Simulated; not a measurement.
# Electron–phonon scattering in LaCuB in the AlB2 type

How good a conductor is LaCuB in the AlB2 type when only phonons scatter, and how much computing does the answer need?

Main program and level: unnamed code; DFT PBE, scalar-relativistic, plane waves, PAW.

The structure was built from a prototype and need not be the compound's stable phase.

## Step 1: Set-up

Symmetry: P-6m2, No. 187, hexagonal system. Conventional cell: a = 3.943 Å, b = 3.943 Å, c = 4.140 Å, α = 90.00°, β = 90.00°, γ = 120.00°. La has 6 B at 3.08 Å and 6 Cu at 3.08 Å nearest. Nearest to B lie 3 Cu at 2.28 Å and 6 La at 3.08 Å. Nearest to Cu lie 3 B at 2.28 Å and 6 La at 3.08 Å. Farther neighbours are not listed.

## Step 2: Relaxation

Lattice constant and positions set the bands and the force constants, so the cell is relaxed first.

input.yaml reads:

```yaml
crystal:
  lattice:
    - [3.94268, 0.0, 0.0]
    - [-1.97134, 3.41446, 0.0]
    - [0.0, 0.0, 4.13982]
  atoms:
    - { symbol: La, position: [0.0, 0.0, 0.0] }
    - { symbol: B, position: [0.33333333, 0.66666667, 0.5] }
    - { symbol: Cu, position: [0.66666667, 0.33333333, 0.5] }
kpoints:
  mp_grid: { grid: [9, 9, 8] }
hamiltonian:
  xc: pbe
scf:
  occupations: { method: gaussian, width: 0.1 }
output:
  forces: true
  stress: true
  eigenvalues: true
relax:
  adjacent_minimum: "off"
  f_tol: 0.005
  max_steps: 80
  cell: { stress_tol: 0.05 }
```

Command:

```console
$ dft run input.yaml --threads 4 --pin off --max-ram 10240MiB --backend cpu --events-out ev --progress --plain --runs-dir out
```

Numbers of over 12 decimals in the logs are rounded to 6 here.

What it wrote:

```text
Engine: dft, x86_64-unknown-linux-gnu
Pseudopotentials: kind: paw
Pseudopotential: La, paw, valence charge 11, recommended cutoff 420 eV (normal), La.paw
Pseudopotential: B, paw, valence charge 3, recommended cutoff 420 eV (normal), B.paw
Pseudopotential: Cu, paw, valence charge 19, recommended cutoff 420 eV (normal), Cu.paw
Functional definition: PBE
  parameter kappa = 0.804
  parameter beta = 0.066725
  exchange = pbe_x(kappa = kappa, mu = beta*pi^2/3)
  correlation = pbe_c(beta = beta)
Crystal: 3 atoms, lattice volume = 55.731 Å³
Basis set: ecut = 420 eV, 1105 PW (Γ), exchange–correlation on 54×54×60 points (8 copies of the dense FFT grid, shifted against one another)
Bands: 21, of which v1, the nominal top of the filled ones, is band 17 counted from 1 (16 counted from 0)
Symmetry: 12 space group operations
Space group: P-6m2 (ITA 187), of the structure as read, at distance tolerance 3.8e-5 Å
k-points: 60 of 648 (time reversal used)
Non-local potential: La, projectors of the file, l = 0: 3, l = 1: 2, l = 2: 2, l = 3: 3
Non-local potential: B, projectors of the file, l = 0: 2, l = 1: 2, l = 2: 1
Non-local potential: Cu, projectors of the file, l = 0: 3, l = 1: 2, l = 2: 3, l = 3: 1
PAW form: soft (Blöchl's): semilocal exchange-correlation on the pseudo side does not see the compensation charge
PAW one-centre angular grid: La, 590 points (default); XC on 64 Gauss nodes
PAW one-centre angular grid: B, 110 points (default); XC on 64 Gauss nodes
PAW one-centre angular grid: Cu, 590 points (default); XC on 64 Gauss nodes
Initial density: superposition of atomic densities (neutral atoms: chi_scale 0, normalization atom), corrected by the library's trained network
Initial wavefunctions: pseudopotential atomic-orbital guess
Functional: x = pbe(κ = 0.804, μ = 0.219515), c = pbe(β = 0.066725)
SCF iter   1: F=—  HF=-13031.116731 eV  |F-HF|=—  |Δ(HF+E_count)|=         —  Δρ=3.15e-3  dr2=8.61e-3  ethr=1.77e-3  ⟨swp⟩=4.3  Hψ=4904  notcnv=0
preconditioner: auto → Kerker (q_TF=auto, 2.500 Å⁻¹)  [metal: Δε(μ)=0.020 eV  Ē_g=8.151 eV  σ=0.100 eV  W_gap=0.11  n_scr=20 (ndim 8)  ℏωp=23.9 eV  f_vac=0.000  D(μ)=2.87/eV (n_scr^D=22)]
SCF iter   2: F=—  HF=-13031.115553 eV  |F-HF|=—  |Δ(HF+E_count)|=   1.18e-3  Δρ=1.83e-3  dr2=3.13e-3  ethr=2.61e-5  ⟨swp⟩=2.4  Hψ=2458  notcnv=0
SCF iter   3: F=—  HF=-13031.115191 eV  |F-HF|=—  |Δ(HF+E_count)|=   3.62e-4  Δρ=7.63e-4  dr2=2.92e-4  ethr=9.48e-6  ⟨swp⟩=2.2  Hψ=1809  notcnv=0  defer=2
SCF iter   4: F=—  HF=-13031.115153 eV  |F-HF|=—  |Δ(HF+E_count)|=   3.75e-5  Δρ=4.03e-4  dr2=8.42e-5  ethr=8.85e-7  ⟨swp⟩=2.1  Hψ=2030  notcnv=0
SCF iter   5: F=—  HF=-13031.115147 eV  |F-HF|=—  |Δ(HF+E_count)|=   6.14e-6  Δρ=9.14e-5  dr2=4.68e-6  ethr=2.55e-7  ⟨swp⟩=2.1  Hψ=1839  notcnv=0
SCF iter   6: F=—  HF=-13031.115147 eV  |F-HF|=—  |Δ(HF+E_count)|=   9.69e-8  Δρ=2.33e-5  dr2=4.33e-7  ethr=1.42e-8  ⟨swp⟩=2.6  Hψ=2190  notcnv=0
SCF iter   7: F=-13031.115147 eV  HF=-13031.115147 eV  |F-HF|=1.65e-9  |Δ(HF+E_count)|=   2.38e-8  Δρ=4.08e-6  dr2=1.02e-8  ethr=3.03e-10  ⟨swp⟩=6.3  Hψ=5408  notcnv=0
SCF 1 converged in 7 iterations: F = -13031.115147 eV  dr2 = 1.02e-8
  greatest PAW one-centre occupation: 1.000 electrons in one spin orbital (limit 2), on the Cu atom at site 2 (counted from 0), in its partial waves of l = 0
relax step   1: F+E_penalty+E_count = -13031.11514718 eV  Δ(F+E_penalty+E_count) = +0.000e0 eV  max|allowed force component| = 1.064e-16 eV/Å  Δτ_max = 0.0000 Å  P = -4.318 GPa  Ω = 55.731 Å³  (7 SCF iters, dr2 threshold 1.00e-7 eV, accepted)
Crystal: 3 atoms, lattice volume = 52.495 Å³
Basis set: ecut = 420 eV, 1033 PW (Γ), exchange–correlation on 54×54×60 points (8 copies of the dense FFT grid, shifted against one another)
Initial density: handed on by an earlier stage of this run
Initial wavefunctions: those handed on with the density
iter 1 solved again at ethr=1.63e-3 eV; its pass at ethr=3.10e-3 eV (dr2=5.38e-1 eV) is discarded
SCF iter   1: F=—  HF=-13031.260591 eV  |F-HF|=—  |Δ(HF+E_count)|=         —  Δρ=3.48e-2  dr2=5.41e-1  ethr=1.63e-3  ⟨swp⟩=1.0  Hψ=8826  notcnv=0
preconditioner: auto → Kerker (q_TF=auto, 2.525 Å⁻¹)  [metal: Δε(μ)=0.022 eV  Ē_g=8.135 eV  σ=0.100 eV  W_gap=0.12  n_scr=20 (ndim 8)  ℏωp=24.6 eV  f_vac=0.000  D(μ)=2.15/eV (n_scr^D=20)]
SCF iter   2: F=—  HF=-13031.200334 eV  |F-HF|=—  |Δ(HF+E_count)|=   6.03e-2  Δρ=5.01e-3  dr2=2.50e-2  ethr=1.63e-3  ⟨swp⟩=2.0  Hψ=1896  notcnv=0
SCF iter   3: F=—  HF=-13031.190928 eV  |F-HF|=—  |Δ(HF+E_count)|=   9.41e-3  Δρ=4.80e-3  dr2=1.84e-2  ethr=7.59e-5  ⟨swp⟩=2.0  Hψ=2369  notcnv=0  defer=1
SCF iter   4: F=—  HF=-13031.188011 eV  |F-HF|=—  |Δ(HF+E_count)|=   2.92e-3  Δρ=9.04e-4  dr2=6.33e-4  ethr=5.56e-5  ⟨swp⟩=2.0  Hψ=1565  notcnv=0  defer=4
SCF iter   5: F=—  HF=-13031.188197 eV  |F-HF|=—  |Δ(HF+E_count)|=   1.86e-4  Δρ=4.19e-4  dr2=7.32e-5  ethr=1.92e-6  ⟨swp⟩=2.0  Hψ=2203  notcnv=0  defer=5
SCF iter   6: F=—  HF=-13031.188218 eV  |F-HF|=—  |Δ(HF+E_count)|=   2.07e-5  Δρ=5.73e-5  dr2=2.99e-6  ethr=2.22e-7  ⟨swp⟩=2.0  Hψ=1655  notcnv=0  defer=5
SCF iter   7: F=-13031.188218 eV  HF=-13031.188218 eV  |F-HF|=3.18e-8  |Δ(HF+E_count)|=   3.16e-8  Δρ=1.35e-5  dr2=1.48e-7  ethr=9.09e-10  ⟨swp⟩=8.2  Hψ=7250  notcnv=0
SCF 2 converged in 7 iterations: F = -13031.188218 eV  dr2 = 1.48e-7
relax step   2: F+E_penalty+E_count = -13031.18821765 eV  Δ(F+E_penalty+E_count) = -7.307e-2 eV  max|allowed force component| = 2.035e-16 eV/Å  Δτ_max = 0.0000 Å  P = +0.600 GPa  Ω = 52.495 Å³  energy of the carried Pulay correction = +1.104e-3 eV  (7 SCF iters, dr2 threshold 3.00e-7 eV, accepted)
Crystal: 3 atoms, lattice volume = 52.496 Å³
Basis set: ecut = 420 eV, 1023 PW (Γ), exchange–correlation on 54×54×60 points (8 copies of the dense FFT grid, shifted against one another)
iter 1 solved again at ethr=5.87e-5 eV; its pass at ethr=3.10e-3 eV (dr2=1.94e-2 eV) is discarded
SCF iter   1: F=—  HF=-13031.206601 eV  |F-HF|=—  |Δ(HF+E_count)|=         —  Δρ=6.04e-3  dr2=1.94e-2  ethr=5.87e-5  ⟨swp⟩=1.7  Hψ=10159  notcnv=0
preconditioner: auto → Kerker (q_TF=auto, 2.525 Å⁻¹)  [metal: Δε(μ)=0.008 eV  Ē_g=8.263 eV  σ=0.100 eV  W_gap=0.04  n_scr=20 (ndim 8)  ℏωp=24.6 eV  f_vac=0.000  D(μ)=1.63/eV (n_scr^D=8)]
SCF iter   2: F=—  HF=-13031.204155 eV  |F-HF|=—  |Δ(HF+E_count)|=   2.45e-3  Δρ=1.87e-3  dr2=2.77e-3  ethr=5.87e-5  ⟨swp⟩=2.0  Hψ=1630  notcnv=0
SCF iter   3: F=—  HF=-13031.203428 eV  |F-HF|=—  |Δ(HF+E_count)|=   7.28e-4  Δρ=1.48e-3  dr2=1.59e-3  ethr=8.39e-6  ⟨swp⟩=2.0  Hψ=2028  notcnv=0
SCF iter   4: F=—  HF=-13031.203124 eV  |F-HF|=—  |Δ(HF+E_count)|=   3.03e-4  Δρ=3.22e-4  dr2=6.37e-5  ethr=4.81e-6  ⟨swp⟩=2.1  Hψ=1652  notcnv=0
SCF iter   5: F=—  HF=-13031.203144 eV  |F-HF|=—  |Δ(HF+E_count)|=   2.01e-5  Δρ=1.24e-4  dr2=7.80e-6  ethr=1.93e-7  ⟨swp⟩=2.0  Hψ=2110  notcnv=0
SCF iter   6: F=—  HF=-13031.203145 eV  |F-HF|=—  |Δ(HF+E_count)|=   4.23e-7  Δρ=3.26e-5  dr2=6.20e-7  ethr=2.36e-8  ⟨swp⟩=2.0  Hψ=1749  notcnv=0
SCF iter   7: F=-13031.203145 eV  HF=-13031.203145 eV  |F-HF|=2.38e-8  |Δ(HF+E_count)|=   1.20e-7  Δρ=1.12e-5  dr2=4.62e-8  ethr=9.09e-10  ⟨swp⟩=7.5  Hψ=6401  notcnv=0
SCF 3 converged in 7 iterations: F = -13031.203145 eV  dr2 = 4.62e-8
relax step   3: F+E_penalty+E_count = -13031.20314504 eV  Δ(F+E_penalty+E_count) = -1.493e-2 eV  max|allowed force component| = 1.002e-16 eV/Å  Δτ_max = 0.0000 Å  P = +0.474 GPa  Ω = 52.496 Å³  energy of the carried Pulay correction = +1.104e-3 eV  (7 SCF iters, dr2 threshold 3.00e-7 eV, accepted)
[...]
relax step   4: F+E_penalty+E_count = -13031.20503867 eV  Δ(F+E_penalty+E_count) = -1.894e-3 eV  max|allowed force component| = 1.712e-16 eV/Å  Δτ_max = 0.0000 Å  P = -0.084 GPa  Ω = 52.819 Å³  energy of the carried Pulay correction = +9.905e-4 eV  (7 SCF iters, dr2 threshold 3.00e-7 eV, accepted)
[...]
relax step   5: F+E_penalty+E_count = -13031.20507110 eV  Δ(F+E_penalty+E_count) = -3.242e-5 eV  max|allowed force component| = 2.251e-16 eV/Å  Δτ_max = 0.0000 Å  P = +0.001 GPa  Ω = 52.770 Å³  energy of the carried Pulay correction = +1.008e-3 eV  (6 SCF iters, dr2 threshold 2.54e-8 eV, accepted)
Initial wavefunctions: pseudopotential atomic-orbital guess (no wavefunctions were taken with the density)
iter 1 solved again at ethr=4.96e-8 eV; its pass at ethr=3.10e-3 eV (dr2=1.64e-5 eV) is discarded
SCF iter   1: F=—  HF=-13031.203963 eV  |F-HF|=—  |Δ(HF+E_count)|=         —  Δρ=2.36e-4  dr2=1.19e-6  ethr=4.96e-8  ⟨swp⟩=3.9  Hψ=9053  notcnv=0
preconditioner: auto → Kerker (q_TF=auto, 2.523 Å⁻¹)  [metal: Δε(μ)=0.040 eV  Ē_g=8.288 eV  σ=0.100 eV  W_gap=0.22  n_scr=20 (ndim 8)  ℏωp=24.5 eV  f_vac=0.000  D(μ)=1.68/eV (n_scr^D=8)]
SCF iter   2: F=—  HF=-13031.204117 eV  |F-HF|=—  |Δ(HF+E_count)|=   1.54e-4  Δρ=1.41e-4  dr2=2.45e-6  ethr=3.61e-9  ⟨swp⟩=2.0  Hψ=2238  notcnv=0
SCF iter   3: F=—  HF=-13031.204153 eV  |F-HF|=—  |Δ(HF+E_count)|=   3.54e-5  Δρ=3.60e-5  dr2=4.45e-8  ethr=3.61e-9  ⟨swp⟩=2.0  Hψ=1655  notcnv=0
SCF iter   4: F=—  HF=-13031.204155 eV  |F-HF|=—  |Δ(HF+E_count)|=   2.83e-6  Δρ=2.30e-6  dr2=6.99e-10  ethr=1.35e-10  ⟨swp⟩=2.0  Hψ=2244  notcnv=0
SCF iter   5: F=—  HF=-13031.204155 eV  |F-HF|=—  |Δ(HF+E_count)|=   1.02e-8  Δρ=1.46e-6  dr2=5.14e-10  ethr=2.12e-12  ⟨swp⟩=3.0  Hψ=2466  notcnv=0
SCF iter   6: F=-13031.204155 eV  HF=-13031.204155 eV  |F-HF|=5.46e-12  |Δ(HF+E_count)|=   1.24e-9  Δρ=1.92e-7  dr2=2.14e-11  ethr=1.00e-12  ⟨swp⟩=5.5  Hψ=6991  notcnv=0
SCF 6 converged in 6 iterations: F = -13031.204155 eV  dr2 = 2.14e-11
relax step   6: F+E_penalty+E_count = -13031.20415540 eV  Δ(F+E_penalty+E_count) = +9.157e-4 eV  max|allowed force component| = 2.529e-16 eV/Å  Δτ_max = 0.0000 Å  P = +0.003 GPa  Ω = 52.770 Å³  stress off target by 1.61e-2 GPa  SCF on the basis re-selected at this cell (its energy is not comparable with the rows above)  (6 SCF iters)
basis re-selected at this cell: Δ(F+E_penalty+E_count) = +9.157e-4 eV, ΔP = +0.002 GPa vs the last step (what re-selecting the basis moved, of the pressure what is left beyond the Pulay correction that the steps carried, after the strain that the cell walked since its last selection, with what the two solves' SCF thresholds leave and, on support functions, any second-order correction that the steps lacked; it is no m [...]
SCF converged after 6 iterations
Free energy (F): -13031.204155 eV
Harris-Foulkes:  -13031.204155 eV  (|F-HF|=5.46e-12)
Internal energy: -13031.195767 eV  (E = F + TS)
E sigma→0 (E₀):  -13031.199961 eV
Entropy (-TS):   -0.008389 eV (-2.796 meV/atom)
Fermi energy:    12.624190 eV
--- Per-component energies (eV) ---
  E_band       = -447.192559
  E_kinetic    = 536.075296
  E_local      = -5789.102269  (includes V_loc(G=0)·N_el)
  E_nonlocal   = 490.258643
  E_hartree    = 2561.610945
  E_xc         = -260.718087
  E_vxc        = -300.905993  (∫ρ·V_xc dr)
  E_paw        = -7151.619624  (= ΣΔE_a)
  E_vpaw       = -506.740220  (= ΣTr[D̂ρ^β])
  E_aug_tail   = 0.000301  (compensation charges beyond the density's cutoff)
  E_ewald      = -3417.700972
  E_smearing   = -0.008389  (= −TS)
  E_closure    = 0.000000  (closes the sum)
  Σ components = -13031.204155   (vs F -13031.204155, Δ=0.00e0)
--- Forces (eV/Å), atoms counted from 1 ---
  atom   1  La     0.00000000    -0.00000000     0.00000000
  atom   2  B      0.00000000     0.00000000    -0.00000000
  atom   3  Cu    -0.00000000     0.00000000     0.00000000
  max |Σ_I F_I| component: 3.52e-16 eV/Å
--- Stress (GPa, compression-positive) ---
       -0.003576       0.000000      -0.000000
        0.000000      -0.003576       0.000000
       -0.000000       0.000000       0.016081
  P = ⅓ Tr σ = 0.0030 GPa (0.030 kbar)
--- Band table (eV; the first three rows and the last of 60) ---
  k-point 0: bands = [... 13 lower, 9.3365, 12.7558, 12.8451, 13.2274, 13.2274, 14.4071, 15.2610, 15.2610]
  k-point 1: bands = [... 13 lower, 9.3372, 11.9963, 13.3229, 13.3229, 13.4478, 14.3982, 15.2466, 15.2466]
  k-point 2: bands = [... 13 lower, 9.3299, 11.0487, 13.5922, 13.5922, 14.0548, 14.3904, 15.1929, 15.1929]
  k-point 59: bands = [... 13 lower, 9.3800, 9.9418, 11.8910, 12.4081, 13.2726, 14.9008, 15.2747, 15.2961]
--- Relaxed structure (5 steps of the walk, 5 accepted, 1 SCFs on fresh bases) ---
  F+E_penalty+E_count = -13031.20415540 eV   max|allowed force component| = 2.529e-16 eV/Å   (the final SCF, on the basis selected at the relaxed cell)
  cell:  # Å, volume = 52.7699 Å³
    - [3.784800, 0, 0.0]
    - [-1.892400, 3.277733, 0.0]
    - [0.0, 0.0, 4.253729]
  atoms:
    - { symbol: La, position: [0, 0, 0.0] }
    - { symbol: B, position: [0.333333, 0.666667, 0.5] }
    - { symbol: Cu, position: [0.666667, 0.333333, 0.5] }
```

Run time: 15 s. Hardware: 4 threads of Intel Xeon 6975P-C (Granite Rapids), shared host; peak memory 0.52 GiB; 56 s of CPU time.

Relaxation path:

```
step  energy less that of the first step (eV)  largest force component (eV/Å)  pressure (GPa)  volume (Å³)
   1                                   0.0000                          0.0000           -4.32        55.73
   2                                  -0.0731                          0.0000            0.60        52.49
   3                                  -0.0880                          0.0000            0.47        52.50
   4                                  -0.0899                          0.0000           -0.08        52.82
   5                                  -0.0899                          0.0000            0.00        52.77
  6*                                  -0.0890                          0.0000            0.00        52.77
```

Relaxation steps marked * repeat the geometry before them on a plane-wave basis chosen anew for their cell, so energy and pressure can jump there.

Forces are held to the 12 operations that the run works with; a distortion that breaks them can't arise in this run.

```
conventional cell, symmetrised  before  after  change
                         a (Å)   3.943  3.785  -4.0 %
                         b (Å)   3.943  3.785  -4.0 %
                         c (Å)   4.140  4.254  +2.8 %
              volume (Å³/atom)   18.58  17.59  -5.3 %
```

Final coordinates:

```xyz
3
Lattice="3.7848 0.0000 0.0000 -1.8924 3.2777 0.0000 0.0000 0.0000 4.2537" Properties=species:S:1:pos:R:3 pbc="T T T"
La    0.0000    0.0000    0.0000
B     0.0000    2.1852    2.1269
Cu    1.8924    1.0926    2.1269
```

This step gave:

| Quantity | Value |
| --- | --- |
| pressure | 0.002976 GPa |
| volume per atom | 17.59 Å³/atom |
| metallic on mesh | yes |
| gap on the k-mesh | 0 eV |

The largest force is now zero by symmetry and the largest stress component 0.016 GPa.

## Step 3: Tight relaxation

No force is left; the cell is relaxed once more with another smearing and tight thresholds.

input.yaml reads:

```yaml
crystal:
  lattice:
    - [3.7847996803, 0.0, 0.0]
    - [-1.8923998402, 3.2777326714, 0.0]
    - [0.0, 0.0, 4.2537289292]
  atoms:
    - { symbol: La, position: [0.0, 0.0, 0.0] }
    - { symbol: B, position: [0.3333333333, 0.6666666667, 0.5] }
    - { symbol: Cu, position: [0.6666666667, 0.3333333333, 0.5] }
kpoints:
  mp_grid: { grid: [9, 9, 6] }
hamiltonian:
  xc: pbe
scf:
  occupations: { method: methfessel_paxton, width: 0.2 }
output:
  forces: true
  stress: true
  eigenvalues: true
relax:
  adjacent_minimum: "off"
  f_tol: 0.001
  max_steps: 60
  cell: { stress_tol: 0.01 }
```

What it wrote:

```text
[the first part of the log is left out]
  E_vxc        = -300.864081  (∫ρ·V_xc dr)
  E_paw        = -7151.639934  (= ΣΔE_a)
  E_vpaw       = -506.769695  (= ΣTr[D̂ρ^β])
  E_aug_tail   = 0.000278  (compensation charges beyond the density's cutoff)
  E_ewald      = -3416.501957
  E_smearing   = 0.001628  (= −TS)
  E_closure    = -0.000000  (closes the sum)
  Σ components = -13031.192470   (vs F -13031.192470, Δ=0.00e0)
[...]
--- Stress (GPa, compression-positive) ---
        0.000511       0.000000       0.000000
       -0.000000       0.000511       0.000000
        0.000000       0.000000       0.000882
  P = ⅓ Tr σ = 0.0006 GPa (0.006 kbar)
--- Band table (eV; the first three rows and the last of 48) ---
[...]
--- Relaxed structure (5 steps of the walk, 4 accepted, 1 SCFs on fresh bases) ---
[...]
cell:  # Å, volume = 52.8390 Å³
    - [3.789369, 2.89023295830865e-11, 0.0]
    - [-1.894685, 3.281690, 0.0]
    - [0.0, 0.0, 4.249031]
  atoms:
    - { symbol: La, position: [0, 0, 0.0] }
    - { symbol: B, position: [0.333333, 0.666667, 0.5] }
    - { symbol: Cu, position: [0.666667, 0.333333, 0.5] }
```

The job ended after 10 s (4 threads; peak memory 0.52 GiB; 38 s of CPU time).

Step by step:

```
step  energy less that of the first step (eV)  largest force component (eV/Å)  pressure (GPa)  volume (Å³)
   1                                   0.0000                          0.0000            0.12        52.77
   2                                  -0.0001                          0.0000            0.04        52.82
   3                                  -0.0001                          0.0000            0.01        52.83
   4                                  -0.0001                          0.0000           -0.01        52.85
   5                                  -0.0001                          0.0000            0.00        52.84
   6                                  -0.0001                          0.0000            0.00        52.84
```

The log counts 1 steps on a newly chosen plane-wave basis, not all of them marked here; energy and pressure can jump at such steps. Relaxation step 4 was tried and not accepted.

```
conventional cell, symmetrised  before  after  change
                         a (Å)   3.785  3.789  +0.1 %
                         b (Å)   3.785  3.789  +0.1 %
                         c (Å)   4.254  4.249  -0.1 %
              volume (Å³/atom)   17.59  17.61  +0.1 %
```

Final coordinates:

```
La B Cu
1.0
     3.78937    0.00000    0.00000
    -1.89468    3.28169    0.00000
     0.00000    0.00000    4.24903
La B Cu
1 1 1
Cartesian
  0.0000 0.0000 0.0000
  0.0000 2.1878 2.1245
  1.8947 1.0939 2.1245
```

This step gave:

```yaml
pressure: 6.34e-4 GPa
volume_per_atom: 17.61 Å³/atom
```

The largest force is now zero by symmetry and the largest stress component 8.8e-4 GPa, small enough for phonons.

[end of part 1 of 4]

[Logs are printed without paths, hosts, clocks, repeated set-up lines and the standing remarks that a program may print on its own settings, such as how far it seeks lower states.]

[Hosts, paths, dates, database ids (printed as entryN), source tags and the programs' standing remarks are cut or masked in the printed files.]
